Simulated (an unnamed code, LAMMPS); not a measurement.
# How settings change the result for ionic liquid triethylsulfonium Cl- at 400 K (115 atoms), part 2 of 4

Aim: see how far forces, energy, pressure and gap of ionic liquid triethylsulfonium Cl- at 400 K (115 atoms) move when the settings change, and what each change costs. A setting counts as converged where the r.m.s. difference of forces stays under 1 % of the r.m.s. force.

unnamed code; Kohn-Sham DFT, PBE+D4, PAW (set soft_2), plane waves.

The cell: 30 C, 5 S, 75 H and 5 Cl. The network of contacts between molecules at the start is that of the classical potential that made the cell. The density was typed from a rule of thumb and may lie off the real one at this temperature. Only the Γ point is sampled in the main run, in a cell whose shortest periodic width is 11 Å.

So far. Step 4 (Dispersion D3(BJ)+ATM): Forces differ from the reference by 2.6 meV/Å r.m.s., 0.29 % of their size; the pressure by -0.050 GPa.

### 5. Functional PBE0+D4

PBE0 mixes in a quarter of exact exchange at all ranges. Besides, the parameters of the dispersion term change with the functional.

This step: Kohn-Sham DFT, PBE0+D4, PAW (set soft_2), plane waves (unnamed code).

File input.yaml:

```yaml
crystal:
  lattice:
    - [10.61446, 0.0, 0.0]
    - [0.0, 10.61446, 0.0]
    - [0.0, 0.0, 10.61446]
  atoms:
    [... the 115 atom lines of step 3 ...]
kpoints:
  mp_grid: { grid: [1, 1, 1] }
hamiltonian:
  xc: pbe0
  dispersion: d4
scf:
  occupations: { method: fermi_dirac, width: 0.025 }
output:
  forces: true
  stress: true
  populations: true
  dos:
    method: { smearing: { sigma: 0.15 } }
    de: 0.1
    projected: { site_lists: { C: [C], Cl: [Cl], H: [H], S: [S] } }
  eigenvalues: true
```

Launch:

```
> dft run input.yaml --threads 4 --pin off --max-ram 8192MiB --backend cpu --events-out ev --progress --plain --runs-dir out
```

Output:

```text
Warning: output.stress: scf.convergence.dr2_threshold = 1e-7 eV (the SCF's general default) is looser than the 1.6e-9 eV advised for a printed stress (1e-10 eV for each atom of the cell: 115, of which 16 are counted). What an SCF threshold leaves in a stress goes as its square root, and in the free energy as the threshold itself, and one threshold admits the most on a small cell: [...]
Warning: output.stress: scf.exx.energy_threshold = 1e-6 eV is looser than the 1.6e-7 eV advised for a stress under a hybrid functional (1e-8 eV for each atom of the cell: 115, of which 16 are counted). Every SCF of the exchange loop can meet its threshold on dr2 while the loop round them stops early: [...]
[...]
Crystal: 115 atoms, lattice volume = 1195.897 Å³
Basis set: ecut = 420 eV, 23439 PW (Γ), exchange–correlation on 144×144×144 points (8 copies of the dense FFT grid, shifted against one another)
Bands: 245, of which v1, the nominal top of the filled ones, is band 130 counted from 1 (129 counted from 0)
Symmetry: 1 space group operations
[...]
k-points: 1
[...]
SCF iter   1: F=—  HF=-18645.288853 eV  |F-HF|=—  |Δ(HF+E_count)|=         —  Δρ=4.92e-3  dr2=1.06e0  ethr=1.77e-3  ⟨swp⟩=13.0  Hψ=1381  notcnv=0
[...]
SCF iter   4: F=—  HF=-18644.919510 eV  |F-HF|=—  |Δ(HF+E_count)|=   2.82e-3  Δρ=5.01e-4  dr2=4.78e-3  ethr=7.54e-6  ⟨swp⟩=6.0  Hψ=573  notcnv=0
SCF iter   5: F=-18644.919015 eV  HF=-18644.918969 eV  |F-HF|=4.57e-5  |Δ(HF+E_count)|=   5.41e-4  Δρ=1.54e-4  dr2=2.14e-4  ethr=1.84e-6  ⟨swp⟩=3.0  Hψ=383  notcnv=0
SCF 1 stopped early in 5 iterations: F = -18644.919015 eV  dr2 = 2.14e-4
[...]
Exchange kernel: α = 0.2500, full range, Wigner–Seitz truncation, v(0) = 3861.3457 eV·Å³, q-mesh 1×1×1, nearest image of the exchange supercell L = 10.61 Å, pair-density grid 50×50×50, without the augmentation charges, whose exchange is taken in its separable form (sized by the pseudopotential files, 72×72×72 at the most)
Frozen-core exchange: fock
SCF iter   1: F=—  HF=-18658.960924 eV  |F-HF|=—  |Δ(HF+E_count)|=         —  Δρ=4.54e-3  dr2=1.68e-1  ethr=8.23e-7  ⟨swp⟩=13.0  Hψ=1529  notcnv=0
[...]
SCF iter   5: F=—  HF=-18658.983984 eV  |F-HF|=—  |Δ(HF+E_count)|=   1.43e-3  Δρ=1.37e-4  dr2=2.52e-4  ethr=7.16e-8  ⟨swp⟩=6.0  Hψ=540  notcnv=0
SCF iter   6: F=-18658.983908 eV  HF=-18658.983915 eV  |F-HF|=6.58e-6  |Δ(HF+E_count)|=   6.94e-5  Δρ=3.42e-5  dr2=2.37e-5  ethr=7.16e-8  ⟨swp⟩=3.0  Hψ=432  notcnv=0
SCF 2 stopped early in 6 iterations: F = -18658.983908 eV  dr2 = 2.37e-5
  Residual-converged pass: ⟨swp⟩=4.0  Hψ=546  notcnv=0  max |occ|·‖R‖ = 5.7e-6 eV (tolerance 6.7e-6 eV)  dr2=2.39e-5  dr2_onsite=3.67e-7  max |Δocc| = 0.0e0
[...]
hybrid outer 1: dexx = +8.971e-2 eV, tail = 5.93e-5 eV
[...]
Frozen-core exchange: fock
SCF iter   1: F=—  HF=-18658.983840 eV  |F-HF|=—  |Δ(HF+E_count)|=         —  Δρ=2.46e-5  dr2=9.48e-6  ethr=1.14e-7  ⟨swp⟩=9.0  Hψ=778  notcnv=0
[...]
SCF iter   5: F=-18658.983840 eV  HF=-18658.983840 eV  |F-HF|=6.54e-9  |Δ(HF+E_count)|=   5.25e-8  Δρ=8.41e-7  dr2=9.68e-9  ethr=3.75e-12  ⟨swp⟩=9.0  Hψ=677  notcnv=0
SCF 3 converged in 5 iterations: F = -18658.983840 eV  dr2 = 9.68e-9
[...]
hybrid outer 2: dexx = +2.623e-6 eV, tail = 2.28e-8 eV, Δε = 6.77e-4 eV (about 1.51e-5 eV left of the loop's levels), ΔF = 4.07e-3 eV/Å (tail 3.58e-4)
hybrid SCF converged: 2 outer / 11 inner (+5 warm-up), last move |dexx| = 2.62e-6 eV, tail = 2.28e-8 eV
Stability not checked: this state was not tested for a lower state beside it, because the functional holds exact exchange (a hybrid, or Hartree-Fock), whose exchange loop this test does not read (fock_operator; see scf.lower_state_search)
Free energy (F): -18658.983840 eV
Frozen-core exchange: fock
[...]
Internal energy: -18658.983840 eV  (E = F + TS)
E sigma→0 (E₀):  -18658.983840 eV
Fermi energy:    1.399699 eV
[...]
Σ components = -18658.983840   (vs F -18658.983840, Δ=0.00e0)
--- Forces (eV/Å), atoms counted from 1 ---
  atom   1  C     -0.41446290     0.36046348    -0.01296290
  atom   2  C      1.24018940    -0.88238799     1.13222813
  atom   3  S     -3.16824242     1.81786193     1.37369322
  atom   4  C     -2.23587735     0.26280544    -1.77289301
[...]
atom 115  Cl    -0.09885610    -0.14957901    -0.23738432
  max |Σ_I F_I| component: 1.75e-4 eV/Å
--- Stress (GPa, compression-positive) ---
       -1.142676      -1.521578       0.890685
       -1.521578      -1.531489       0.383424
        0.890685       0.383424      -0.905870
  P = ⅓ Tr σ = -1.1933 GPa (-11.933 kbar)
--- Band table (eV) ---
[...]
--- Löwdin populations: 115 sites ---
  site symbol       q [e]
     0      C      4.4295
     1      C      4.3643
     2      S      5.2708
[...]
114     Cl      7.8310
  spilling = 0.013503 (of n_electrons = 260.000000)
```

Run time: 39 s. Hardware: 4 threads of AMD EPYC 9R45, shared host; peak memory 2.5 GiB.

The program notes that the exchange threshold is loose for the stress and the SCF threshold is loose for the stress.

Forces differ from the reference by 147 meV/Å r.m.s., 16 % of their size; the pressure by -1.7 GPa and the gap by +2.2 eV. It took 39 s and 16 cycles; the reference's time can't be set against it, since the two runs asked for unlike analyses.

### 6. K-mesh 2×2×2

A denser mesh tests the sampling of the Brillouin zone.

This step: Kohn-Sham DFT, PBE+D4, PAW (set soft_2), plane waves (unnamed code).

input.yaml, the sections that differ from step 5:

```yaml
kpoints:
  mp_grid: { grid: [2, 2, 2] }
hamiltonian:
  xc: pbe
  dispersion: d4
output:
  forces: true
  stress: true
  populations: true
  dos:
    method: { smearing: { sigma: 0.1 } }
    de: 0.1
    projected: { site_lists: { C: [C], Cl: [Cl], H: [H], S: [S] } }
  eigenvalues: true
# crystal, scf: as in step 5
```

Output:

```text
[...]
Crystal: 115 atoms, lattice volume = 1195.897 Å³
Basis set: ecut = 420 eV, 23439 PW (Γ), exchange–correlation on 144×144×144 points (8 copies of the dense FFT grid, shifted against one another)
Bands: 245, of which v1, the nominal top of the filled ones, is band 130 counted from 1 (129 counted from 0)
Symmetry: 1 space group operations
[...]
k-points: 8
[...]
SCF iter   1: F=—  HF=-18645.754484 eV  |F-HF|=—  |Δ(HF+E_count)|=         —  Δρ=4.97e-3  dr2=1.08e0  ethr=1.77e-3  ⟨swp⟩=5.0  Hψ=8367  notcnv=0  defer=681
[...]
SCF iter   8: F=—  HF=-18645.384488 eV  |F-HF|=—  |Δ(HF+E_count)|=   7.77e-7  Δρ=3.91e-6  dr2=2.46e-7  ethr=1.16e-9  ⟨swp⟩=2.0  Hψ=2104  notcnv=0  defer=855
SCF iter   9: F=-18645.384488 eV  HF=-18645.384488 eV  |F-HF|=1.35e-8  |Δ(HF+E_count)|=   1.96e-7  Δρ=1.28e-6  dr2=2.70e-8  ethr=3.85e-11  ⟨swp⟩=15.5  Hψ=13234  notcnv=0
SCF 1 converged in 9 iterations: F = -18645.384488 eV  dr2 = 2.70e-8
[...]
SCF converged after 9 iterations
Free energy (F): -18645.384488 eV
[...]
Internal energy: -18645.384488 eV  (E = F + TS)
E sigma→0 (E₀):  -18645.384488 eV
Fermi energy:    1.573230 eV
[...]
Σ components = -18645.384488   (vs F -18645.384488, Δ=0.00e0)
--- Forces (eV/Å), atoms counted from 1 ---
  atom   1  C     -0.40238600     0.43358725     0.00157869
  atom   2  C      1.19693983    -0.87181773     1.09417015
  atom   3  S     -2.84683690     1.43333925     1.07749037
  atom   4  C     -2.15024264     0.28655938    -1.59226107
[...]
atom 115  Cl    -0.08110512    -0.15075449    -0.23651881
  max |Σ_I F_I| component: 3.87e-5 eV/Å
--- Stress (GPa, compression-positive) ---
        0.576384      -1.465442       0.832415
       -1.465441       0.228096       0.343218
        0.832415       0.343218       0.815453
  P = ⅓ Tr σ = 0.5400 GPa (5.400 kbar)
--- Band table (eV; the first three rows and the last of 8) ---
[...]
--- Löwdin populations: 115 sites ---
  site symbol       q [e]
     0      C      4.4370
     1      C      4.3710
     2      S      5.2704
[...]
114     Cl      7.8016
  spilling = 0.013157 (of n_electrons = 260.000000)
```

The job ended after 23 s (4 threads; peak memory 6 GiB; 89 s of CPU time).

Forces differ from the reference by 4.3 meV/Å r.m.s., 0.47 % of their size, within a tolerance of 1 %; the energy by +0.15 meV/atom and the gap by -0.042 eV. It took 23 s and 9 cycles; the reference's time can't be set against it, since the two runs asked for unlike analyses.

### 7. Cutoff 600 eV

A higher cutoff tests whether the basis of the reference is converged. It goes from 420 to 600 eV.

input.yaml, the sections that differ from step 6:

```yaml
kpoints:
  mp_grid: { grid: [1, 1, 1] }
output:
  forces: true
  stress: true
  populations: intrinsic
  dos:
    method: { smearing: { sigma: 0.08 } }
    de: 0.1
    projected: { site_lists: { C: [C], Cl: [Cl], H: [H], S: [S] } }
  eigenvalues: true
basis:
  ecutwfc: "600 eV"
# crystal, hamiltonian, scf: as in step 6
```

Output:

```text
[...]
Crystal: 115 atoms, lattice volume = 1195.897 Å³
Basis set: ecut = 600 eV, 39847 PW (Γ), exchange–correlation on 180×180×180 points (8 copies of the dense FFT grid, shifted against one another)
Bands: 245, of which v1, the nominal top of the filled ones, is band 130 counted from 1 (129 counted from 0)
Symmetry: 1 space group operations
[...]
k-points: 1
[...]
SCF iter   1: F=—  HF=-18646.046987 eV  |F-HF|=—  |Δ(HF+E_count)|=         —  Δρ=5.08e-3  dr2=1.09e0  ethr=1.77e-3  ⟨swp⟩=5.0  Hψ=1046  notcnv=0  defer=86
[...]
SCF iter   8: F=—  HF=-18645.678602 eV  |F-HF|=—  |Δ(HF+E_count)|=   7.53e-7  Δρ=3.93e-6  dr2=2.50e-7  ethr=1.21e-9  ⟨swp⟩=2.0  Hψ=268  notcnv=0  defer=107
SCF iter   9: F=-18645.678602 eV  HF=-18645.678602 eV  |F-HF|=1.50e-8  |Δ(HF+E_count)|=   2.02e-7  Δρ=1.26e-6  dr2=2.64e-8  ethr=3.85e-11  ⟨swp⟩=16.0  Hψ=1653  notcnv=0
SCF 1 converged in 9 iterations: F = -18645.678602 eV  dr2 = 2.64e-8
[...]
SCF converged after 9 iterations
Free energy (F): -18645.678602 eV
[...]
Internal energy: -18645.678602 eV  (E = F + TS)
E sigma→0 (E₀):  -18645.678602 eV
Fermi energy:    1.573401 eV
[...]
Σ components = -18645.678602   (vs F -18645.678602, Δ=0.00e0)
--- Forces (eV/Å), atoms counted from 1 ---
  atom   1  C     -0.37509963     0.42958642     0.00370983
  atom   2  C      1.18125048    -0.86259364     1.08415756
  atom   3  S     -2.84244292     1.42455342     1.09704112
  atom   4  C     -2.15893747     0.28064852    -1.60563396
[...]
atom 115  Cl    -0.08187601    -0.14949341    -0.22939551
  max |Σ_I F_I| component: 5.58e-5 eV/Å
--- Stress (GPa, compression-positive) ---
        0.550705      -1.469801       0.840614
       -1.469801       0.184023       0.345439
        0.840614       0.345439       0.791575
  P = ⅓ Tr σ = 0.5088 GPa (5.088 kbar)
--- Band table (eV) ---
[...]
--- intrinsic populations: 115 sites ---
  site symbol       q [e]
     0      C      4.4988
     1      C      4.4401
     2      S      5.3093
[...]
114     Cl      7.8636
  spilling = -0.000000 (of n_electrons = 260.000000)
```

It took 6.5 s on 4 threads; peak memory 2 GiB.

Forces differ from the reference by 5.2 meV/Å r.m.s., 0.56 % of their size, within a tolerance of 1 %; the energy by -2.4 meV/atom and the pressure by -0.029 GPa. It took 6.5 s and 9 cycles; the reference's time can't be set against it, since the two runs asked for unlike analyses.

### 8. Functional revPBE+D4

This functional strengthens the gradient correction of exchange, which tends to weaken binding against PBE. Besides, the parameters of the dispersion term change with the functional.

This step: Kohn-Sham DFT, revPBE+D4, PAW (set soft_2), plane waves (unnamed code).

Changes to input.yaml since step 7:

```diff
@@ -10,3 +10,3 @@
 hamiltonian:
-  xc: pbe
+  xc: revpbe
   dispersion: d4
@@ -23,3 +23 @@
   eigenvalues: true
-basis:
-  ecutwfc: "600 eV"
```

Output:

```text
[...]
Crystal: 115 atoms, lattice volume = 1195.897 Å³
Basis set: ecut = 420 eV, 23439 PW (Γ), exchange–correlation on 144×144×144 points (8 copies of the dense FFT grid, shifted against one another)
Bands: 245, of which v1, the nominal top of the filled ones, is band 130 counted from 1 (129 counted from 0)
Symmetry: 1 space group operations
[...]
k-points: 1
[...]
SCF iter   1: F=—  HF=-18714.801746 eV  |F-HF|=—  |Δ(HF+E_count)|=         —  Δρ=6.28e-3  dr2=1.34e0  ethr=1.77e-3  ⟨swp⟩=5.0  Hψ=1046  notcnv=0  defer=86
[...]
SCF iter   8: F=—  HF=-18714.383806 eV  |F-HF|=—  |Δ(HF+E_count)|=   2.66e-6  Δρ=4.83e-6  dr2=3.69e-7  ethr=1.43e-9  ⟨swp⟩=2.0  Hψ=268  notcnv=0  defer=107
SCF iter   9: F=-18714.383807 eV  HF=-18714.383807 eV  |F-HF|=3.19e-8  |Δ(HF+E_count)|=   3.88e-7  Δρ=1.62e-6  dr2=4.49e-8  ethr=3.85e-11  ⟨swp⟩=15.0  Hψ=1664  notcnv=0
SCF 1 converged in 9 iterations: F = -18714.383807 eV  dr2 = 4.49e-8
[...]
SCF converged after 9 iterations
Free energy (F): -18714.383807 eV
[...]
Internal energy: -18714.383807 eV  (E = F + TS)
E sigma→0 (E₀):  -18714.383807 eV
Fermi energy:    1.721165 eV
[...]
Σ components = -18714.383807   (vs F -18714.383807, Δ=0.00e0)
--- Forces (eV/Å), atoms counted from 1 ---
  atom   1  C     -0.23563897     0.38628828     0.02749753
  atom   2  C      1.05812996    -0.80832930     1.17818217
  atom   3  S     -2.82150845     1.35194323     1.01104932
  atom   4  C     -2.20063009     0.20479039    -1.69412141
[...]
atom 115  Cl    -0.09073078    -0.14865462    -0.23331312
  max |Σ_I F_I| component: 8.12e-5 eV/Å
--- Stress (GPa, compression-positive) ---
        0.623873      -1.516551       0.868849
       -1.516551       0.202013       0.345858
        0.868849       0.345858       0.827891
  P = ⅓ Tr σ = 0.5513 GPa (5.513 kbar)
--- Band table (eV) ---
[...]
--- intrinsic populations: 115 sites ---
  site symbol       q [e]
     0      C      4.4932
     1      C      4.4373
     2      S      5.3123
[...]
114     Cl      7.8715
  spilling = 0.000000 (of n_electrons = 260.000000)
```

Wall time 4.3 s (4 threads); peak memory 1.3 GiB.

Forces differ from the reference by 53 meV/Å r.m.s., 5.8 % of their size; the gap by -0.017 eV.

(Continued in part 3 of 4.)

[Logs are printed without paths, hosts, clocks, repeated set-up lines and the standing remarks that a program may print on its own settings, such as how far it seeks lower states.]

[Hosts, paths, dates, database ids (printed as entryN), source tags and the programs' standing remarks are cut or masked in the printed files.]
